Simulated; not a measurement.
# Which site? a vacancy of C in C(110) slab, H on the bottom face, stepped (81 atoms): runs compared

Aim: make a vacancy of C at several sites of C(110) slab, H on the bottom face, stepped (81 atoms), relax each, and compare their energies.

Computed with an electronic-structure code: Kohn-Sham DFT, LDA, PAW (set soft_2), plane waves.

### 1. The cell as built

The cell holds 81 atoms: 57 C and 24 H. Its edges and angles: a = 10.089 Å, b = 10.701 Å, c = 13.412 Å, α = 90.0°, β = 90.0°, γ = 90.0°. It derives from C (diamond-structure). Diamond-structure C (a = 3.567 Å), (110) slab of 3 atomic planes, 4 x 3 surface cells, H on the broken bonds of the bottom face, 10 Å of vacuum; the top repeat layer removed from part of the cell (two steps); displaced by a Gaussian of 0.02 Å. Regions: slab, 57 atoms (57 C); hydrogen, 24 atoms (24 H). Vacuum lies along c.

What the set-up can't give: The main run has no spin polarisation, so any moments at edges, vacancies or dangling bonds can't form in it. The Brillouin zone is sampled at Γ only, in a cell whose shortest periodic width is 10 Å. 60 of the 81 atoms are held fixed where they were built.

### 2. The reference run

The reference is a single point at the end of the relaxation.

Every defect cell starts from the geometry of this run and is relaxed in the fixed cell.

Its input, with most atom lines left out:

```yaml
crystal:
  lattice:
    - [10.089, 0.0, 0.0]
    - [0.0, 10.701, 0.0]
    - [0.0, 0.0, 13.41223]
  atoms:
    - { symbol: C, position: [0.87196, 0.17091, 0.44021] }
    - { symbol: C, position: [0.00066, 0.08152, 0.43876] }
    - { symbol: C, position: [0.00275, 0.99711, 0.52787] }
    - { symbol: C, position: [0.8738, 0.2692, 0.52214] }
    - { symbol: C, position: [0.12518, 0.16563, 0.43731] }
    - { symbol: C, position: [0.25001, 0.08638, 0.43884] }
    - { symbol: C, position: [0.24995, 0.00031, 0.53144] }
    [... atom lines 8 to 81 left out ...]
kpoints:
  mp_grid: { grid: [1, 1, 1] }
hamiltonian:
  xc: lda
scf:
  occupations: { method: fermi_dirac, width: 0.05 }
output:
  forces: true
  populations: intrinsic
  dos:
    method: { smearing: { sigma: 0.08 } }
    de: 0.1
    projected:
      site_lists:
        C: [C]
        H: [H]
        slab: [0, 1, 2, 3, 4, 5, 6, 7, 8, 9, 10, 11, 12, 13, 14, 15, 16, 17, 18, 19, 20, 21, 22, 23, 24, 25, 26, 27, 28, 29, 30, 31, 32, 33, 34, 35, 36, 37, 38, 39, 40, 41, 42, 43, 44, 45, 46, 47, 48, 49, 50, 51, 52, 53, 54, 55, 56]
        hydrogen: [57, 58, 59, 60, 61, 62, 63, 64, 65, 66, 67, 68, 69, 70, 71, 72, 73, 74, 75, 76, 77, 78, 79, 80]
  eigenvalues: true
  write_density: true
  write_potential: true
  volumetric_format: npy
```

```
free energy per atom   : -175.0280 eV/atom
r.m.s. force component : 1.358 eV/Å
```

Filled and empty levels are parted by 0.310 eV at Γ alone; the mesh holds the band edges only if they fold onto it, so the gap at this level can be narrower or closed, and states at the surface or the caps may set it. 2 levels are partly filled, by over 2 %, under the smearing.

### 3. The runs

Each row is one run, on 4 threads of Intel Xeon Platinum 8488C (Sapphire Rapids), shared host. The free energy is the program's total, comparable only between runs with the same functional, potentials and atoms.

```
                                 run  atoms    outcome  ionic steps, all passes  free energy (eV)   time  host memory (GiB)
           Single point at the start     81  converged                        -        -14167.561  5.8 s                1.2
                          Relaxation     81  converged                       12        -14177.271   47 s                1.2
Single point at the relaxed geometry     81  converged                        -        -14177.271   10 s                1.2
              Vacancy of C, site C44     80  converged                       16        -13934.958   90 s                1.2
              Vacancy of C, site C41     80  converged                       21        -13933.129  2 min                1.2
              Vacancy of C, site C56     80  converged                        5        -13931.741   27 s                1.2
               Vacancy of C, site C9     80  converged                        7        -13934.939   34 s                1.2
               Vacancy of C, site C3     80  converged                       11        -13931.317   59 s                1.2
              Vacancy of C, site C24     80  converged                       10        -13934.801   50 s                1.2
```

In some runs the program notes that the exchange-correlation potential is rough where the density is thin.

The surroundings of site C44, the cheapest one, after relaxation: 11 atoms, nearest first, with positions taken from that point. Atoms keep their numbers of the cell before the removal, where the removed atom was number 44.

```
atom      x      y      z  distance (Å)  bonds     Fx     Fy  Fz (eV/Å)
 C43   0.15  -0.01   0.07          0.17      2  -0.04  -0.02       0.02
 C53   1.16   0.74   0.04          1.38      2   0.02   0.00      -0.02
 C41   0.02  -1.03  -0.97          1.42      4  -0.01   0.00       0.00
 C40   0.02  -0.09  -2.25          2.25      4  -1.68   0.23       0.26
 C42  -1.29   1.70  -1.00          2.36      3   0.42   0.97      -1.99
 C52   1.26   1.76  -1.01          2.39      4   0.31  -0.65      -0.26
 C23  -1.26  -1.88  -0.99          2.47      4  -1.29   0.69       1.36
 C37   1.33  -1.91  -0.97          2.52      4   0.00  -0.03      -0.01
 C39  -1.31   0.81  -2.21          2.70      4   1.58  -1.59       0.18
 C49   1.24   0.75  -2.27          2.70      4  -0.17   0.56       0.88
  C7  -0.03   2.59  -1.01          2.78      4  -0.29  -2.56      -0.24
```

The column of bonds counts only the pairs C-C within 1.82 Å, C-H within 1.34 Å; other neighbours, such as metal atoms beside each other in a compound, aren't counted, and periodic images can show an atom twice.

Atoms held fixed keep their forces.

### 4. The sites compared

All these cells hold the same atoms, so their energies can be compared with no chemical potential.

```
site  neighbours  mean distance (Å)  atoms within 6 Å  energy over the best site (eV)  before relaxation (eV)  gain on relaxing (eV)
 C44          C3               1.42                72                            0.00                    4.03                   4.71
  C9          C2               1.44                73                            0.02                    0.00                   0.67
 C24          C2               1.43                72                            0.16                    0.08                   0.61
 C41          C4               1.54                79                            1.83                    6.05                   4.91
 C56          C3               1.45                76                            3.22                    2.64                   0.11
  C3          C3               1.52                77                            3.64                    4.04                   1.09
```

Neighbours are those of the relaxed host within 1.85 Å (C-C), 1.34 Å (C-H); other pairs aren't counted.

### 5. What came out

The cheapest site is C44 (3 neighbours, C3); the dearest, C3 (3 neighbours, C3), costs 3.6 eV more. C9 lies within 0.02 eV of the cheapest, a tie at this tolerance. By coordination the energies over the best site are 0.02 to 0.16 eV with 2 neighbours, 0.00 to 3.64 eV with 3 neighbours and 1.83 eV with 4 neighbours. Sites with the same first shell differ by up to 3.64 eV, from their geometry, farther neighbours or the strain of the held atoms. The chemistry differs between sites, which can decide the order more than coordination does: at C44 C moved to within 0.2 Å of the empty place; at C41 C moved to within 1.1 Å of the empty place. At C44 (largest move 1.5 Å) and C41 (largest move 1.5 Å) other atoms changed place, so the end state is more than the plain defect. Relaxation changes the order: the best site before relaxing was C9.

Caveats: Defects are neutral and interact with their images. The defect cells ran without spin polarisation, so cut bonds can't carry moments. Held atoms near a site can't respond, which biases energies and gains. Only 6 of the 57 C sites were tried; unless symmetry makes the others alike to these, a cheaper one may exist. The slab bears a dipole and has periodic images along its normal, so a spurious field crosses the vacuum. 60 atoms were held in place, and force statistics include the forces on them.

The DFT runs together took 7.3 min of wall time.

[Logs are printed without paths, hosts, clocks, repeated set-up lines and the standing remarks that a program may print on its own settings, such as how far it seeks lower states.]

[Hosts, paths, dates, database ids (printed as entryN), source tags and the programs' standing remarks are cut or masked in the printed files.]
